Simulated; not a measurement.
# CN on Hf(0001): change of the work function, part 2 of 5

Aim: the work function of Hf(0001) at several coverages of CN (fcc site), and the dipole that each adsorbate carries.

Plane-wave DFT, PBE, built-in PAW (the session's first sound run).

So far, work function, upper face (eV): step 2 (the clean slab) 4.33.

### 3. Adsorbate added, k-mesh 4×4×1, coverage 0.111 ML

System of this step: CN/Hf(0001). The cell holds 38 atoms: 36 Hf, 1 C and 1 N. Its edges and angles: a = 9.600 Å, b = 9.600 Å, c = 28.431 Å, α = 90.0°, β = 90.0°, γ = 60.0°. Vacuum lies along c.

The clean slab as it ended is repeated in the plane and the adsorbate is set on one face; the cell's size fixes the coverage, and the k-mesh shrinks with it to keep the sampling density about even. Adsorbate and upper layers relax, since the dipole depends on the height.

The input, input.yaml:

```yaml
crystal:
  lattice:
    - [9.6, 0.0, 0.0]
    - [4.8, 8.3138438763, 0.0]
    - [0.0, 0.0, 28.4310125736]
  atoms:
    - { symbol: Hf, position: [0.2222222222, 0.2222222222, 0.3165557321] }
    - { symbol: Hf, position: [0.0, 0.0, 0.4055852731] }
    - { symbol: Hf, position: [0.2222222222, 0.2222222222, 0.4985456489] }
    - { symbol: Hf, position: [0.0, 0.0, 0.5821798917] }
    - { symbol: Hf, position: [0.2222222222, 0.5555555556, 0.3165557321] }
    - { symbol: Hf, position: [0.0, 0.3333333333, 0.4055852731] }
    - { symbol: Hf, position: [0.2222222222, 0.5555555556, 0.4985456489] }
    - { symbol: Hf, position: [0.0, 0.3333333333, 0.5821798917] }
    - { symbol: Hf, position: [0.2222222222, 0.8888888889, 0.3165557321] }
    - { symbol: Hf, position: [0.0, 0.6666666667, 0.4055852731] }
    - { symbol: Hf, position: [0.2222222222, 0.8888888889, 0.4985456489] }
    - { symbol: Hf, position: [0.0, 0.6666666667, 0.5821798917] }
    - { symbol: Hf, position: [0.5555555556, 0.2222222222, 0.3165557321] }
    - { symbol: Hf, position: [0.3333333333, 0.0, 0.4055852731] }
    - { symbol: Hf, position: [0.5555555556, 0.2222222222, 0.4985456489] }
    - { symbol: Hf, position: [0.3333333333, 0.0, 0.5821798917] }
    - { symbol: Hf, position: [0.5555555556, 0.5555555556, 0.3165557321] }
    - { symbol: Hf, position: [0.3333333333, 0.3333333333, 0.4055852731] }
    - { symbol: Hf, position: [0.5555555556, 0.5555555556, 0.4985456489] }
    - { symbol: Hf, position: [0.3333333333, 0.3333333333, 0.5821798917] }
    - { symbol: Hf, position: [0.5555555556, 0.8888888889, 0.3165557321] }
    - { symbol: Hf, position: [0.3333333333, 0.6666666667, 0.4055852731] }
    - { symbol: Hf, position: [0.5555555556, 0.8888888889, 0.4985456489] }
    - { symbol: Hf, position: [0.3333333333, 0.6666666667, 0.5821798917] }
    - { symbol: Hf, position: [0.8888888889, 0.2222222222, 0.3165557321] }
    - { symbol: Hf, position: [0.6666666667, 0.0, 0.4055852731] }
    - { symbol: Hf, position: [0.8888888889, 0.2222222222, 0.4985456489] }
    - { symbol: Hf, position: [0.6666666667, 0.0, 0.5821798917] }
    - { symbol: Hf, position: [0.8888888889, 0.5555555556, 0.3165557321] }
    - { symbol: Hf, position: [0.6666666667, 0.3333333333, 0.4055852731] }
    - { symbol: Hf, position: [0.8888888889, 0.5555555556, 0.4985456489] }
    - { symbol: Hf, position: [0.6666666667, 0.3333333333, 0.5821798917] }
    - { symbol: Hf, position: [0.8888888889, 0.8888888889, 0.3165557321] }
    - { symbol: Hf, position: [0.6666666667, 0.6666666667, 0.4055852731] }
    - { symbol: Hf, position: [0.8888888889, 0.8888888889, 0.4985456489] }
    - { symbol: Hf, position: [0.6666666667, 0.6666666667, 0.5821798917] }
    - { symbol: C, position: [0.1111111111, 0.1111111111, 0.6419402941] }
    - { symbol: "N", position: [0.1111111111, 0.1111111111, 0.6834442679] }
kpoints:
  mp_grid: { grid: [4, 4, 1] }
hamiltonian:
  xc: pbe
scf:
  occupations: { method: fermi_dirac, width: 0.1 }
  convergence: { dr2_threshold: 1.0e-08 }
efield:
  axis: 3
  dipole_correction: true
  ramp_position: 0.97
  ramp_width: 0.06
relax:
  f_tol: 0.02
  max_steps: 60
  constraints:
    - { sites: [0, 1, 4, 5, 8, 9, 12, 13, 16, 17, 20, 21, 24, 25, 28, 29, 32, 33] }
output:
  bader: true
  write_potential: true
  write_density: true
  volumetric_format: npy
```

Command:

```
$ dft run input.yaml --threads 4 --pin off --max-ram 12288MiB --backend cpu --events-out ev --progress --plain --runs-dir out
```

Numbers of over 12 decimals in the logs are rounded to 6 here.

The program printed:

```text
[...]
Crystal: 38 atoms, lattice volume = 2269.162 Å³
Basis set: ecut = 420 eV, 44189 PW (Γ), exchange–correlation on 144×144×384 points (8 copies of the dense FFT grid, shifted against one another)
Bands: 567, of which v1, the nominal top of the filled ones, is band 473 counted from 1 (472 counted from 0)
Symmetry: 6 space group operations
[...]
k-points: 4 of 16 (time reversal used)
[...]
SCF iter   1: F=—  HF=-566587.541632 eV  |F-HF|=—  |Δ(HF+E_count)|=         —  Δρ=6.05e-3  dr2=1.88e1  ethr=1.77e-3  p=-0.316 e·Å  D=-2.52e-2 V/Å  ΔV_dip=0.72 eV  dr2_dipole=1.03e0  V_vac-E_F(+/−)=5.17/4.46 eV  ⟨swp⟩=6.0  Hψ=8627  notcnv=0  defer=42
[...]
SCF iter  12: F=-566587.135712 eV  HF=-566587.135712 eV  |F-HF|=2.61e-8  |Δ(HF+E_count)|=   3.99e-8  Δρ=2.36e-7  dr2=2.50e-9  ethr=1.06e-12  p=-0.224 e·Å  D=-1.79e-2 V/Å  ΔV_dip=0.51 eV  dr2_dipole=1.12e-12  V_vac-E_F(+/−)=4.89/4.38 eV  ⟨swp⟩=11.5  Hψ=21491  notcnv=0
SCF 1 converged in 12 iterations: F = -566587.135712 eV  dr2 = 2.50e-9
[...]
relax step   1: F+E_penalty+E_count = -566587.13571159 eV  Δ(F+E_penalty+E_count) = +0.000e0 eV  max|allowed force component| = 8.313e-1 eV/Å  Δτ_max = 0.0000 Å  (12 SCF iters, accepted)
[...]
SCF iter  12: F=-566587.124821 eV  HF=-566587.124821 eV  |F-HF|=2.91e-8  |Δ(HF+E_count)|=   2.33e-8  Δρ=2.21e-7  dr2=1.93e-9  ethr=1.06e-12  p=-0.192 e·Å  D=-1.53e-2 V/Å  ΔV_dip=0.44 eV  dr2_dipole=2.29e-10  V_vac-E_F(+/−)=4.81/4.38 eV  ⟨swp⟩=11.5  Hψ=19371  notcnv=0
SCF 2 converged in 12 iterations: F = -566587.124821 eV  dr2 = 1.93e-9
[...]
relax step   2: F+E_penalty+E_count = -566587.12482091 eV  Δ(F+E_penalty+E_count) = +1.089e-2 eV  max|allowed force component| = 5.802e-1 eV/Å  Δτ_max = 0.1583 Å  (12 SCF iters, rejected (line search))
SCF iter   1: F=—  HF=-566587.267996 eV  |F-HF|=—  |Δ(HF+E_count)|=         —  Δρ=3.80e-3  dr2=1.02e0  ethr=8.91e-4  p=-0.192 e·Å  D=-1.53e-2 V/Å  ΔV_dip=0.44 eV  dr2_dipole=1.80e-1  V_vac-E_F(+/−)=4.80/4.37 eV  ⟨swp⟩=4.0  Hψ=4575  notcnv=0  defer=65
[...]
SCF iter  11: F=-566587.204398 eV  HF=-566587.204398 eV  |F-HF|=1.00e-8  |Δ(HF+E_count)|=   8.20e-8  Δρ=3.02e-7  dr2=4.20e-9  ethr=1.06e-12  p=-0.204 e·Å  D=-1.63e-2 V/Å  ΔV_dip=0.46 eV  dr2_dipole=5.97e-10  V_vac-E_F(+/−)=4.84/4.38 eV  ⟨swp⟩=28.5  Hψ=28494  notcnv=0
SCF 3 converged in 11 iterations: F = -566587.204398 eV  dr2 = 4.20e-9
[...]
relax step   3: F+E_penalty+E_count = -566587.20439795 eV  Δ(F+E_penalty+E_count) = -6.869e-2 eV  max|allowed force component| = 1.961e-1 eV/Å  Δτ_max = 0.0785 Å  (11 SCF iters, accepted)
[...]
relax step   4: F+E_penalty+E_count = -566587.21221092 eV  Δ(F+E_penalty+E_count) = -7.813e-3 eV  max|allowed force component| = 3.570e-2 eV/Å  Δτ_max = 0.0562 Å  (10 SCF iters, accepted)
SCF iter   1: F=—  HF=-566587.212373 eV  |F-HF|=—  |Δ(HF+E_count)|=         —  Δρ=1.54e-4  dr2=2.10e-3  ethr=1.46e-6  p=-0.196 e·Å  D=-1.56e-2 V/Å  ΔV_dip=0.44 eV  dr2_dipole=8.64e-6  V_vac-E_F(+/−)=4.82/4.38 eV  ⟨swp⟩=2.0  Hψ=4012  notcnv=0  defer=56
[...]
SCF iter   7: F=-566587.212580 eV  HF=-566587.212580 eV  |F-HF|=3.96e-8  |Δ(HF+E_count)|=   6.60e-8  Δρ=4.80e-7  dr2=5.85e-9  ethr=1.06e-12  p=-0.196 e·Å  D=-1.56e-2 V/Å  ΔV_dip=0.44 eV  dr2_dipole=7.58e-11  V_vac-E_F(+/−)=4.82/4.38 eV  ⟨swp⟩=10.5  Hψ=22149  notcnv=0
SCF 5 converged in 7 iterations: F = -566587.212580 eV  dr2 = 5.85e-9
[...]
relax step   5: F+E_penalty+E_count = -566587.21257968 eV  Δ(F+E_penalty+E_count) = -3.688e-4 eV  max|allowed force component| = 1.606e-2 eV/Å  Δτ_max = 0.0035 Å  (7 SCF iters, accepted)
NSCF: frozen V_eff on 4 k-points
[...]
WARN: The output density's exchange-correlation potential varies sharply where the density is thin. Do not read a vacuum level from v_tot or v_xc, or from such a field of the output density. On a cell that repeats whose density bears no net charge and no dipole along the vacuum's axis use v_es (v_loc + v_h of the components); under efield.dipole_correction with no amplitude use v_es + v_field, which holds any externa [...]
SCF converged after 7 iterations
Free energy (F): -566587.212580 eV
[...]
Internal energy: -566585.475700 eV  (E = F + TS)
E sigma→0 (E₀):  -566586.344140 eV
Entropy (-TS):   -1.736880 eV (-45.707 meV/atom)
Fermi energy:    4.286462 eV
Dipole field:    D = -0.015607 V/Å  (p = -0.195709 e·Å, saw-weighted, corrected)
Work function:   Φ+ = 4.8217 eV   Φ− = 4.3780 eV
[...]
--- Forces (eV/Å), atoms counted from 1 ---
  atom   1  Hf     0.00225959     0.00130457     0.66996865
  atom   2  Hf     0.00585253     0.00337896    -0.60078577
  atom   3  Hf    -0.00153776    -0.00088783     0.00165515
  atom   4  Hf     0.00164096     0.00094741     0.00203753
  atom   5  Hf    -0.00976078     0.00563539     0.66378565
  atom   6  Hf    -0.00000000    -0.00675792    -0.60078577
  atom   7  Hf    -0.00121507     0.00070152    -0.00364278
  atom   8  Hf     0.00000000    -0.00189482     0.00203753
  atom   9  Hf     0.00000000    -0.00260914     0.66996865
  atom  10  Hf     0.00909892    -0.00525327    -0.74179640
  atom  11  Hf    -0.00000000     0.00177566     0.00165515
  atom  12  Hf     0.00072634    -0.00041935     0.00154350
  atom  13  Hf     0.00000000    -0.01127078     0.66378565
  atom  14  Hf    -0.00585253     0.00337896    -0.60078577
  atom  15  Hf     0.00000000    -0.00140305    -0.00364278
  atom  16  Hf    -0.00164096     0.00094741     0.00203753
  atom  17  Hf     0.00976078     0.00563539     0.66378565
  atom  18  Hf    -0.02736432    -0.01579880    -0.63151167
  atom  19  Hf     0.00121507     0.00070152    -0.00364278
  atom  20  Hf    -0.00225514    -0.00130201     0.00193226
  atom  21  Hf    -0.00357247     0.00206257     0.64095696
  atom  22  Hf    -0.00000000     0.03159759    -0.63151167
  atom  23  Hf    -0.00037944     0.00021907    -0.00342960
  atom  24  Hf    -0.00000000     0.00260401     0.00193226
  atom  25  Hf    -0.00225959     0.00130457     0.66996865
  atom  26  Hf    -0.00000000     0.01050653    -0.74179640
  atom  27  Hf     0.00153776    -0.00088783     0.00165515
  atom  28  Hf    -0.00000000     0.00083871     0.00154350
  atom  29  Hf     0.00000000    -0.00412514     0.64095696
  atom  30  Hf     0.02736432    -0.01579880    -0.63151167
  atom  31  Hf    -0.00000000    -0.00043814    -0.00342960
  atom  32  Hf     0.00225514    -0.00130201     0.00193226
  atom  33  Hf     0.00357247     0.00206257     0.64095696
  atom  34  Hf    -0.00909892    -0.00525327    -0.74179640
  atom  35  Hf     0.00037944     0.00021907    -0.00342960
  atom  36  Hf    -0.00072634    -0.00041935     0.00154350
  atom  37  C     -0.00000000    -0.00000000    -0.01605511
  atom  38  N      0.00000000     0.00000000     0.01392061
  max |Σ_I F_I| component: 5.93e-6 eV/Å
--- Band table (eV) ---
  k-point 0: bands = [... 469 lower, 4.2679, 4.2724, 4.2724, 4.3081, 4.3081, 4.3256, 4.3688, 4.3742, ... 90 higher]
  k-point 1: bands = [... 469 lower, 4.2436, 4.2545, 4.2656, 4.2711, 4.2760, 4.3305, 4.3604, 4.3976, ... 90 higher]
  k-point 2: bands = [... 469 lower, 4.1709, 4.1773, 4.2604, 4.2864, 4.3041, 4.3051, 4.3535, 4.4876, ... 90 higher]
  k-point 3: bands = [... 469 lower, 4.1821, 4.2347, 4.2695, 4.2984, 4.3192, 4.3588, 4.3874, 4.4241, ... 90 higher]
--- Relaxed structure (5 steps of the walk, 4 accepted, 0 SCFs on fresh bases) ---
  F+E_penalty+E_count = -566587.21257968 eV   max|allowed force component| = 1.606e-2 eV/Å
  atoms:
    - { symbol: Hf, position: [0.222222, 0.222222, 0.316556] }
    - { symbol: Hf, position: [1.111112103883714e-11, 1.1111121038837141e-11, 0.4055852731] }
    - { symbol: Hf, position: [0.221768, 0.221768, 0.499748] }
    - { symbol: Hf, position: [-0.00374159, -0.00374159, 0.583161] }
    - { symbol: Hf, position: [0.222222, 0.555556, 0.316556] }
    - { symbol: Hf, position: [1.1111139786024182e-11, 0.333333, 0.4055852731] }
    - { symbol: Hf, position: [0.222160, 0.555587, 0.498104] }
    - { symbol: Hf, position: [-0.00374159, 0.340817, 0.583161] }
    - { symbol: Hf, position: [0.222222, 0.888889, 0.316556] }
    - { symbol: Hf, position: [-2.2222168549745902e-11, 0.666667, 0.4055852731] }
    - { symbol: Hf, position: [0.221768, 0.889797, 0.499748] }
    - { symbol: Hf, position: [-0.00122672, 0.667280, 0.581410] }
    - { symbol: Hf, position: [0.555556, 0.222222, 0.316556] }
    - { symbol: Hf, position: [0.333333, 1.1111121038837141e-11, 0.4055852731] }
    - { symbol: Hf, position: [0.555587, 0.222160, 0.498104] }
    - { symbol: Hf, position: [0.340817, -0.00374159, 0.583161] }
    - { symbol: Hf, position: [0.555556, 0.555556, 0.316556] }
    - { symbol: Hf, position: [0.333333, 0.333333, 0.4055852731] }
    - { symbol: Hf, position: [0.555587, 0.555587, 0.498104] }
    - { symbol: Hf, position: [0.335192, 0.335192, 0.582343] }
    - { symbol: Hf, position: [0.555556, 0.888889, 0.316556] }
    - { symbol: Hf, position: [0.333333, 0.666667, 0.4055852731] }
    - { symbol: Hf, position: [0.555548, 0.888893, 0.497406] }
    - { symbol: Hf, position: [0.335192, 0.662949, 0.582343] }
    - { symbol: Hf, position: [0.888889, 0.222222, 0.316556] }
    - { symbol: Hf, position: [0.666667, -2.2222178045074402e-11, 0.4055852731] }
    - { symbol: Hf, position: [0.889797, 0.221768, 0.499748] }
    - { symbol: Hf, position: [0.667280, -0.00122672, 0.581410] }
    - { symbol: Hf, position: [0.888889, 0.555556, 0.316556] }
    - { symbol: Hf, position: [0.666667, 0.333333, 0.4055852731] }
    - { symbol: Hf, position: [0.888893, 0.555548, 0.497406] }
    - { symbol: Hf, position: [0.662949, 0.335192, 0.582343] }
    - { symbol: Hf, position: [0.888889, 0.888889, 0.316556] }
    - { symbol: Hf, position: [0.666667, 0.666667, 0.4055852731] }
    - { symbol: Hf, position: [0.888893, 0.888893, 0.497406] }
    - { symbol: Hf, position: [0.667280, 0.667280, 0.581410] }
    - { symbol: C, position: [0.111111, 0.111111, 0.637271] }
    - { symbol: N, position: [0.111111, 0.111111, 0.679091] }
--- Bader charges: 38 sites ---
  site symbol  charge [e]  shift [e]
     0     Hf     -0.0557     0.0000
     1     Hf      0.0396     0.0000
     2     Hf      0.1359     0.0000
     3     Hf      0.1745     0.0001
     4     Hf     -0.0555     0.0000
     5     Hf      0.0396     0.0000
     6     Hf      0.1297     0.0000
     7     Hf      0.1746     0.0001
     8     Hf     -0.0557     0.0000
     9     Hf      0.0589     0.0000
    10     Hf      0.1359     0.0000
    11     Hf     -0.1014     0.0000
    12     Hf     -0.0555     0.0000
    13     Hf      0.0396     0.0000
    14     Hf      0.1297     0.0000
    15     Hf      0.1746     0.0001
    16     Hf     -0.0555     0.0000
    17     Hf      0.0500     0.0000
    18     Hf      0.1297     0.0000
    19     Hf     -0.1022     0.0000
    20     Hf     -0.0576     0.0000
    21     Hf      0.0500     0.0000
    22     Hf      0.1019     0.0000
    23     Hf     -0.1022     0.0000
    24     Hf     -0.0557     0.0000
    25     Hf      0.0589     0.0000
    26     Hf      0.1359     0.0000
    27     Hf     -0.1014     0.0000
    28     Hf     -0.0576     0.0000
    29     Hf      0.0500     0.0000
    30     Hf      0.1019     0.0000
    31     Hf     -0.1022     0.0000
    32     Hf     -0.0577     0.0000
    33     Hf      0.0589     0.0000
    34     Hf      0.1019     0.0000
    35     Hf     -0.1014     0.0000
    36      C      0.1293     0.0082
    37      N     -1.0838     0.0084
  estimated error of the sums over rays = 5.1e-4 e
```

The job ended after 27 min (4 threads of Arm Neoverse V2, shared host; peak memory 7.6 GiB).

This run has no spin polarisation although its electron count is odd.

Relaxation path:

```tsv
step	energy less that of the first step (eV)	largest force component (eV/Å)
1	0.0000	0.8313
2	0.0109	0.5802
3	-0.0687	0.1961
4	-0.0765	0.0357
5	-0.0769	0.0161
```

Relaxation step 2 was tried and not accepted.

Forces are held to the 6 operations that the run works with; a distortion that breaks them can't arise in this run.

The atoms that moved most (Å):

```tsv
atom	dx	dy	dz	length
C37	0.000	0.000	-0.133	0.133
N38	0.000	0.000	-0.124	0.124
Hf4	-0.054	-0.031	0.028	0.068
Hf8	0.000	0.062	0.028	0.068
Hf16	0.054	-0.031	0.028	0.068
Hf27	0.007	-0.004	0.034	0.035
Hf3	-0.007	-0.004	0.034	0.035
Hf11	0.000	0.008	0.034	0.035
```

The relaxed structure:

```xyz
38
Lattice="9.6000 0.0000 0.0000 4.8000 8.3138 0.0000 0.0000 0.0000 28.4310" Properties=species:S:1:pos:R:3
Hf    3.2000    1.8475    9.0000
Hf    0.0000    0.0000   11.5312
Hf    3.1935    1.8437   14.2083
Hf   -0.0539   -0.0311   16.5799
Hf    4.8000    4.6188    9.0000
Hf    1.6000    2.7713   11.5312
Hf    4.7996    4.6191   14.1616
Hf    1.6000    2.8335   16.5799
Hf    6.4000    7.3901    9.0000
Hf    3.2000    5.5426   11.5312
Hf    6.4000    7.3976   14.2083
Hf    3.1912    5.5477   16.5301
Hf    6.4000    1.8475    9.0000
Hf    3.2000    0.0000   11.5312
Hf    6.4000    1.8470   14.1616
Hf    3.2539   -0.0311   16.5799
Hf    8.0000    4.6188    9.0000
Hf    4.8000    2.7713   11.5312
Hf    8.0004    4.6191   14.1616
Hf    4.8268    2.7867   16.5566
Hf    9.6000    7.3901    9.0000
Hf    6.4000    5.5426   11.5312
Hf    9.5999    7.3901   14.1418
Hf    6.4000    5.5117   16.5566
Hf    9.6000    1.8475    9.0000
Hf    6.4000    0.0000   11.5312
Hf    9.6065    1.8437   14.2083
Hf    6.4000   -0.0102   16.5301
Hf   11.2000    4.6188    9.0000
Hf    8.0000    2.7713   11.5312
Hf   11.2000    4.6187   14.1418
Hf    7.9732    2.7867   16.5566
Hf   12.8000    7.3901    9.0000
Hf    9.6000    5.5426   11.5312
Hf   12.8001    7.3901   14.1418
Hf    9.6088    5.5477   16.5301
C     1.6000    0.9238   18.1183
N     1.6000    0.9238   19.3072
```

Numbers from this step:

| Quantity | Value |
| --- | --- |
| energy at zero smearing | -566586.3441 eV |
| work function, upper face | 4.822 eV |
| work function, lower face | 4.378 eV |
| dipole along the normal | -0.1957 e·Å |
| step between the vacuum levels | 0.4437 eV |

Running mean over 2.5312 Å of the planar mean; the ramp of the sawtooth is left out. Electron's electrostatic potential energy less the Fermi level against z:

z (Å), electron's electrostatic potential energy less the Fermi level (eV) and a bar from the least value:
```
        4       4.38 #############################
        5       4.35 #############################
        6       4.12 ############################
        7       2.30 ########################
        8      -4.05 #########
        9      -7.41 #
       10      -7.30 ##
       11      -7.26 ##
       12      -7.08 ##
       13      -6.69 ###
       14      -7.22 ##
       15      -8.03 
       16      -7.93 
       17      -7.02 ##
       18      -1.51 ###############
       19       2.94 ##########################
       20       4.20 #############################
       21       4.73 ##############################
       22       4.82 ##############################
       23       4.82 ##############################
       24       4.82 ##############################
       25       4.82 ##############################
```

The relaxation took 5 steps and lowered the energy by 0.077 eV; the largest force on the free atoms ends at 0.016 eV/Å.

The covered face has 4.82 eV, +0.50 eV against the clean one; the bare back face has moved by -0.00 eV, a measure of how thin the slab is.

(Part 2 of 5 ends here.)

[Logs are printed without paths, hosts, clocks, repeated set-up lines and the standing remarks that a program may print on its own settings, such as how far it seeks lower states.]

[Hosts, paths, dates, database ids (printed as entryN), source tags and the programs' standing remarks are cut or masked in the printed files.]

[Maps of the electrostatic potential energy from the program leave out the sawtooth potential of an applied field or a dipole correction, so their vacuum need not be flat; planar profiles and work functions include it.]
